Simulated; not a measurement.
# How the conductance of Fe/GaP/Pt changes with thickness, part 2 of 3

Wanted: T(E), the conductance and its decay constant for Fe/GaP/Pt. The lower electrode is Fe bcc(001) sqrt2 x sqrt2, the upper one Pt fcc(001) sqrt2 x sqrt2; the barrier is GaP zinc blende(001) (Ga and Ga faces). In the first transport cell, after relaxation, the nearest pair of electrode and barrier is Fe–Ga at 2.50 Å, at a slant, at the lower face and Pt–Ga at 2.49 Å, at a slant, at the upper one. All share a net of side 4.002 Å, which strains the lower electrode by +0.0 %, the upper one by +0.8 % and the barrier by +2.7 %, against typed lattice constants near PBE's. The first steps treat the bulk electrodes alone.

PBE DFT, plane waves, PAW files (the session's first sound run).

So far. Step 4 (Relaxing the interfaces): The largest force component on a free atom ends at 0.011 eV/Å. The work functions of the outer faces are 3.95 and 5.62 eV. Step 5 (The open system: T(E)): At the Fermi level the transmission is 0.079 (up) and 0.055 (down), as a zone mean for one spin on this coarse mesh. At the Fermi level the layers of this cell's barrier hold from 0.058 to 0.31 states an eV and atom: none is empty there, through tails of the electrodes' states or through bands of its own.

**6. Conductance, atomic planes in the barrier 5, gap between the electrodes 9.58 Å**

System of this step: Fe/GaP/Pt. The cell holds 53 atoms: 26 Fe, 3 Ga, 2 P and 22 Pt. Cell: a = 4.002 Å, b = 4.002 Å, c = 60.289 Å, α = 90.0°, β = 90.0°, γ = 90.0°. Regions: left electrode, 26 atoms (26 Fe); barrier, 5 atoms (3 Ga and 2 P); right electrode, 22 atoms (22 Pt). Vacuum lies along c.

The conductance needs T(E) within ten thermal energies of the Fermi level, on steps under 1.5 kT, and a finer mesh (18×18), since the current can rest on few wavevectors.

Input file input.yaml:

```yaml
crystal:
  lattice:
    - [4.002, 0.0, 0.0]
    - [0.0, 4.002, 0.0]
    - [0.0, 0.0, 60.289064698]
  atoms:
    - { symbol: Fe, position: [0.0072365, 0.99317917, 0.1161072913], spin: 2.4 }
    - { symbol: Fe, position: [0.5072365, 0.49317917, 0.1161072913], spin: 2.4 }
    - { symbol: Fe, position: [0.5072365, 0.99317917, 0.1396203316], spin: 2.4 }
    - { symbol: Fe, position: [0.0072365, 0.49317917, 0.1396203316], spin: 2.4 }
    - { symbol: Fe, position: [0.0072365, 0.99317917, 0.1631333718], spin: 2.4 }
    - { symbol: Fe, position: [0.5072365, 0.49317917, 0.1631333718], spin: 2.4 }
    - { symbol: Fe, position: [0.5072365, 0.99317917, 0.186646412], spin: 2.4 }
    - { symbol: Fe, position: [0.0072365, 0.49317917, 0.186646412], spin: 2.4 }
[... 41 atom lines left out ...]
    - { symbol: Pt, position: [0.0, 0.5, 0.8512990315] }
    - { symbol: Pt, position: [0.5, 0.0, 0.8512990315] }
    - { symbol: Pt, position: [0.5, 0.5, 0.8838927087] }
    - { symbol: Pt, position: [0.0, 0.0, 0.8838927087] }
magnetization:
  spin_polarized: true
kpoints:
  mp_grid: { grid: [8, 8, 1] }
scf:
  occupations: { method: fermi_dirac, width: 0.1 }
  max_iter: 150
hamiltonian:
  xc: pbe
output:
  transmission:
    kmesh: [18, 18]
    e_range: [-0.26, 0.27]
    de: 0.0375
    leads: [[10, 12], [41, 43]]
```

Started as:

```bash
$ dft run input.yaml --threads 8 --pin off --max-ram 40960MiB --backend cuda --events-out ev --progress --plain --runs-dir out --max-vram 78GiB
```

Run time: 8.4 min. Hardware: 1 × NVIDIA GB200 with 8 threads of Arm Neoverse V2, shared host; peak memory 2.9 GiB.

This step gave:

```yaml
free_energy: -404855.1540 eV
fermi_energy: 13.36 eV
total_moment: 59.40 μB
transmission_at_the_fermi_level_spin_up: 0.1956
transmission_at_the_fermi_level_spin_down: 0.1403
potential_step_in_the_lower_lead: 49.3 meV
ballistic_conductance_of_the_lower_lead: 1.41e15 S/m²
ballistic_conductance_of_the_upper_lead: 2.07e15 S/m²
junction_conductance: 8.18e13 S/m²
error_estimates_by_source_in_the_log_s_order: 0.4, 2.9, 9.7, 50.6, 1 %
resistance_area_product_beyond_the_leads: 0.01160 Ω um²
```

Each spin. The transmission, zone mean by energy, zero at the Fermi level:

```csv
energy (eV),"transmission, up","transmission, down"
-0.260,0.218,0.141
-0.223,0.219,0.131
-0.185,0.208,0.166
-0.147,0.213,0.186
-0.110,0.197,0.157
-0.072,0.202,0.165
-0.035,0.197,0.165
0.003,0.196,0.140
0.040,0.189,0.125
0.077,0.191,0.116
0.115,0.195,0.109
0.152,0.206,0.105
0.190,0.201,0.103
0.228,0.199,0.0946
0.265,0.218,0.0901
```

Each spin. The open channels, zone mean by energy, zero at the Fermi level:

```csv
energy (eV),"lower lead, up","upper lead, up","lower lead, down","upper lead, down"
-0.260,4.33,4.83,2.07,4.83
-0.223,4.29,5.03,2.01,5.03
-0.185,4.32,5.20,1.92,5.20
-0.147,4.33,5.05,1.93,5.05
-0.110,4.24,4.82,1.81,4.82
-0.072,4.17,4.73,1.78,4.73
-0.035,4.17,4.67,1.76,4.67
0.003,4.06,4.39,1.75,4.40
0.040,3.96,3.83,1.82,3.83
0.077,3.92,3.50,1.85,3.50
0.115,3.75,3.15,1.81,3.15
0.152,3.35,2.85,1.77,2.85
0.190,3.03,2.71,1.83,2.71
0.228,2.87,2.50,1.91,2.50
0.265,2.49,2.42,1.85,2.42
```

Transmission over k1 and k2. At 0.0025 eV from the Fermi level, spin up.

Ten even steps from '0' (0.000) to '9' (0.859):
```
071100257985200011
011200136763200001
000000123442210000
000000112221100000
010000011101100000
111100122211011111
332110136662011222
444310436851312344
554421348984312445
444321315863401344
322211026663101123
111111011222100111
000000110111000001
000000112221100000
000001224432100000
010000236763100211
011000258975200117
000000258985200000
```
Columns: k1 (b1) from -0.5 to 0.444; rows upwards: k2 (b2) from -0.5 to 0.444.

Transmission over k1 and k2. At 0.0025 eV from the Fermi level, spin dn.

Ten even steps from '_' (0.000) to '@' (0.976):
```
____________..--##@@@@@@**__________
______________::++%%@@@@**__________
______________..--++****++::________
________________..::----::..________
____________________........________
__________..__++..__________________
__________::__::--::..______________
____________..++--==--..____________
__....________--======--________....
______________..--==--++..__________
________________..::--::__::________
____________________..++__..________
__________........__________________
__________..::----::..______________
__________::++****++--..____________
____________**@@@@%%++::____________
____________**@@@@@@##--..__________
..__________________________________
```
Columns: k1 (b1) from -0.5 to 0.444; rows upwards: k2 (b2) from -0.5 to 0.444.

G = 8.2e13 S/m² (1/G = 0.0122 Ω µm²). The largest error estimate is 51 %, from the leads' potential steps. In the worse lead the potential repeats within 49 meV, which the program flags as too much for a lead, so G carries that doubt. By hand, Landauer's formula with T at one energy: G = (e²/h) ΣT / A = 3.874e-5 S × 0.336 / 16.02 Å² = 8.1e13 S/m², with T summed over both spins. The printed value averages T over the Fermi window and is 1.0 times this.

**7. Conductance, 55 atoms**

System of this step: Fe/GaP/Pt. The cell holds 55 atoms: 26 Fe, 4 Ga, 3 P and 22 Pt. Its edges and angles: a = 4.002 Å, b = 4.002 Å, c = 62.972 Å, α = 90.0°, β = 90.0°, γ = 90.0°. Regions: left electrode, 26 atoms (26 Fe); barrier, 7 atoms (4 Ga and 3 P); right electrode, 22 atoms (22 Pt). Vacuum lies along c.

Barrier layers are added or taken out in the middle, and the relaxed faces stay.

Input file input.yaml:

```yaml
crystal:
  lattice:
    - [4.002, 0.0, 0.0]
    - [0.0, 4.002, 0.0]
    - [0.0, 0.0, 62.9720446575]
  atoms:
    - { symbol: Fe, position: [0.0072365, 0.99317917, 0.111160437], spin: 2.4 }
    - { symbol: Fe, position: [0.5072365, 0.49317917, 0.111160437], spin: 2.4 }
    - { symbol: Fe, position: [0.5072365, 0.99317917, 0.1336716832], spin: 2.4 }
    - { symbol: Fe, position: [0.0072365, 0.49317917, 0.1336716832], spin: 2.4 }
    - { symbol: Fe, position: [0.0072365, 0.99317917, 0.1561829294], spin: 2.4 }
    - { symbol: Fe, position: [0.5072365, 0.49317917, 0.1561829294], spin: 2.4 }
    - { symbol: Fe, position: [0.5072365, 0.99317917, 0.1786941757], spin: 2.4 }
    - { symbol: Fe, position: [0.0072365, 0.49317917, 0.1786941757], spin: 2.4 }
[... 43 atom lines left out ...]
    - { symbol: Pt, position: [0.5, 0.0, 0.8576345685] }
    - { symbol: Pt, position: [0.0, 0.5, 0.8576345685] }
    - { symbol: Pt, position: [0.0, 0.0, 0.888839563] }
    - { symbol: Pt, position: [0.5, 0.5, 0.888839563] }
magnetization:
  spin_polarized: true
kpoints:
  mp_grid: { grid: [8, 8, 1] }
scf:
  occupations: { method: fermi_dirac, width: 0.1 }
  max_iter: 150
hamiltonian:
  xc: pbe
output:
  transmission:
    kmesh: [18, 18]
    e_range: [-0.26, 0.27]
    de: 0.0375
    leads: [[10, 12], [43, 45]]
```

Run time: 8.6 min. Hardware: 1 × NVIDIA GB200 with 8 threads; peak memory 2.8 GiB; 58 min of CPU time.

This step gave:

Each spin. Table of transmission, zone mean by energy, zero at the Fermi level:

```csv
energy (eV),"transmission, up","transmission, down"
-0.260,0.0838,0.0675
-0.223,0.0815,0.0617
-0.185,0.0795,0.0988
-0.147,0.0842,0.0830
-0.110,0.0726,0.0626
-0.072,0.0718,0.0758
-0.035,0.0690,0.0712
0.003,0.0683,0.0554
0.040,0.0666,0.0450
0.077,0.0667,0.0391
0.115,0.0668,0.0352
0.152,0.0712,0.0338
0.190,0.0691,0.0329
0.228,0.0735,0.0314
0.265,0.0787,0.0302
```

Each spin. The open channels, zone mean by energy, zero at the Fermi level:

```csv
energy (eV),"lower lead, up","upper lead, up","lower lead, down","upper lead, down"
-0.260,4.40,4.83,2.07,4.83
-0.223,4.30,5.03,1.99,5.03
-0.185,4.35,5.20,1.88,5.20
-0.147,4.35,5.05,1.96,5.05
-0.110,4.20,4.82,1.80,4.82
-0.072,4.22,4.73,1.78,4.73
-0.035,4.12,4.67,1.74,4.67
0.003,4.13,4.40,1.74,4.40
0.040,3.96,3.83,1.82,3.83
0.077,3.92,3.50,1.85,3.50
0.115,3.80,3.15,1.81,3.15
0.152,3.40,2.85,1.78,2.85
0.190,3.07,2.71,1.88,2.71
0.228,2.90,2.50,1.91,2.50
0.265,2.59,2.42,1.83,2.42
```

Transmission over k1 and k2. At 0.0025 eV from the Fermi level, spin up.

Ten even steps from '0' (0.000) to '9' (0.701):
```
010000014531000000
000000013431000000
000000012320000000
000000001110000000
000000000000000000
000000000000000000
000000003440000000
211110004730001112
322210017971001222
221110003740001111
000000004430000000
000000000000000000
000000000000000000
000000001110000000
000000002321000000
000000013431000000
000000013541000001
000000014541000000
```
Columns: k1 (b1) from -0.5 to 0.444; rows upwards: k2 (b2) from -0.5 to 0.444.

Transmission over k1 and k2. At 0.0025 eV from the Fermi level, spin dn.

Ten even steps from '0' (0.000) to '9' (0.453):
```
000000015873000000
000000015994000000
000000014883100000
000000013542100000
000000011121000000
000002160001000000
000008004110000000
000001033630000000
011000037773000011
000000003633010000
000000001140080000
000000010006120000
000000012111000000
000000124531000000
000000138841000000
000000049951000000
000000037851000000
000000000000000000
```
Columns: k1 (b1) from -0.5 to 0.444; rows upwards: k2 (b2) from -0.5 to 0.444.

G = 3.0e13 S/m² (1/G = 0.0328 Ω µm²), 0.37 times the step before of this kind. The largest error estimate is 11 %, from the mesh across the current. In the worse lead the potential repeats within 5.9 meV, which the program lets pass, though it still puts 6.2 % of error on the junction's conductance through them.

**8. Conductance, atomic planes in the barrier 9, gap between the electrodes 14.94 Å**

System of this step: Fe/GaP/Pt. The cell holds 57 atoms: 26 Fe, 5 Ga, 4 P and 22 Pt. Cell: a = 4.002 Å, b = 4.002 Å, c = 65.655 Å, α = 90.0°, β = 90.0°, γ = 90.0°. Regions: left electrode, 26 atoms (26 Fe); barrier, 9 atoms (5 Ga and 4 P); right electrode, 22 atoms (22 Pt). Vacuum lies along c.

Input file input.yaml:

```yaml
crystal:
  lattice:
    - [4.002, 0.0, 0.0]
    - [0.0, 4.002, 0.0]
    - [0.0, 0.0, 65.655024617]
  atoms:
    - { symbol: Fe, position: [0.0072365, 0.99317917, 0.1066178871], spin: 2.4 }
    - { symbol: Fe, position: [0.5072365, 0.49317917, 0.1066178871], spin: 2.4 }
    - { symbol: Fe, position: [0.5072365, 0.99317917, 0.1282092156], spin: 2.4 }
    - { symbol: Fe, position: [0.0072365, 0.49317917, 0.1282092156], spin: 2.4 }
    - { symbol: Fe, position: [0.0072365, 0.99317917, 0.149800544], spin: 2.4 }
    - { symbol: Fe, position: [0.5072365, 0.49317917, 0.149800544], spin: 2.4 }
    - { symbol: Fe, position: [0.5072365, 0.99317917, 0.1713918725], spin: 2.4 }
    - { symbol: Fe, position: [0.0072365, 0.49317917, 0.1713918725], spin: 2.4 }
[... 45 atom lines left out ...]
    - { symbol: Pt, position: [0.0, 0.5, 0.8634523045] }
    - { symbol: Pt, position: [0.5, 0.0, 0.8634523045] }
    - { symbol: Pt, position: [0.5, 0.5, 0.8933821129] }
    - { symbol: Pt, position: [0.0, 0.0, 0.8933821129] }
magnetization:
  spin_polarized: true
kpoints:
  mp_grid: { grid: [8, 8, 1] }
scf:
  occupations: { method: fermi_dirac, width: 0.1 }
  max_iter: 150
hamiltonian:
  xc: pbe
output:
  transmission:
    kmesh: [18, 18]
    e_range: [-0.26, 0.27]
    de: 0.0375
    leads: [[10, 12], [45, 47]]
```

Run time: 9.1 min. Hardware: 1 × NVIDIA GB200 with 8 threads; peak memory 3 GiB; 61 min of CPU time.

Each spin. The transmission, zone mean by energy, zero at the Fermi level:

```csv
energy (eV),"transmission, up","transmission, down"
-0.260,0.0356,0.0305
-0.223,0.0338,0.0237
-0.185,0.0315,0.0423
-0.147,0.033,0.0336
-0.110,0.0296,0.0233
-0.072,0.0284,0.0323
-0.035,0.0277,0.0271
0.003,0.0277,0.0231
0.040,0.0266,0.0177
0.077,0.0266,0.0146
0.115,0.0261,0.0127
0.152,0.0283,0.0121
0.190,0.0267,0.0116
0.228,0.0292,0.0105
0.265,0.0298,0.0103
```

G = 1.2e13 S/m² (1/G = 0.0806 Ω µm²), 0.41 times the step before of this kind. The largest error estimate is 16 %, from the mesh across the current. In the worse lead the potential repeats within 5.9 meV, which the program lets pass, though it still puts 7.5 % of error on the junction's conductance through them.

**9. Conductance, atomic planes in the barrier 11, gap between the electrodes 17.63 Å**

System of this step: Fe/GaP/Pt. The cell holds 59 atoms: 26 Fe, 6 Ga, 5 P and 22 Pt. Cell: a = 4.002 Å, b = 4.002 Å, c = 68.338 Å, α = 90.0°, β = 90.0°, γ = 90.0°. Regions: left electrode, 26 atoms (26 Fe); barrier, 11 atoms (6 Ga and 5 P); right electrode, 22 atoms (22 Pt). Vacuum lies along c.

Input file input.yaml:

```yaml
crystal:
  lattice:
    - [4.002, 0.0, 0.0]
    - [0.0, 4.002, 0.0]
    - [0.0, 0.0, 68.3380045766]
  atoms:
    - { symbol: Fe, position: [0.0072365, 0.99317917, 0.1024320222], spin: 2.4 }
    - { symbol: Fe, position: [0.5072365, 0.49317917, 0.1024320222], spin: 2.4 }
    - { symbol: Fe, position: [0.5072365, 0.99317917, 0.1231756657], spin: 2.4 }
    - { symbol: Fe, position: [0.0072365, 0.49317917, 0.1231756657], spin: 2.4 }
    - { symbol: Fe, position: [0.0072365, 0.99317917, 0.1439193091], spin: 2.4 }
    - { symbol: Fe, position: [0.5072365, 0.49317917, 0.1439193091], spin: 2.4 }
    - { symbol: Fe, position: [0.5072365, 0.99317917, 0.1646629526], spin: 2.4 }
    - { symbol: Fe, position: [0.0072365, 0.49317917, 0.1646629526], spin: 2.4 }
[... 47 atom lines left out ...]
    - { symbol: Pt, position: [0.5, 0.0, 0.8688132268] }
    - { symbol: Pt, position: [0.0, 0.5, 0.8688132268] }
    - { symbol: Pt, position: [0.0, 0.0, 0.8975679778] }
    - { symbol: Pt, position: [0.5, 0.5, 0.8975679778] }
magnetization:
  spin_polarized: true
kpoints:
  mp_grid: { grid: [8, 8, 1] }
scf:
  occupations: { method: fermi_dirac, width: 0.1 }
  max_iter: 150
hamiltonian:
  xc: pbe
output:
  transmission:
    kmesh: [18, 18]
    e_range: [-0.26, 0.27]
    de: 0.0375
    leads: [[10, 12], [47, 49]]
```

Run time: 9.5 min. Hardware: 1 × NVIDIA GB200 with 8 threads; peak memory 3 GiB; 64 min of CPU time.

(Part 2 of 3 ends here.)

[Logs are printed without paths, hosts, clocks, repeated set-up lines and the standing remarks that a program may print on its own settings, such as how far it seeks lower states.]

[Hosts, paths, dates, database ids (printed as entryN), source tags and the programs' standing remarks are cut or masked in the printed files.]
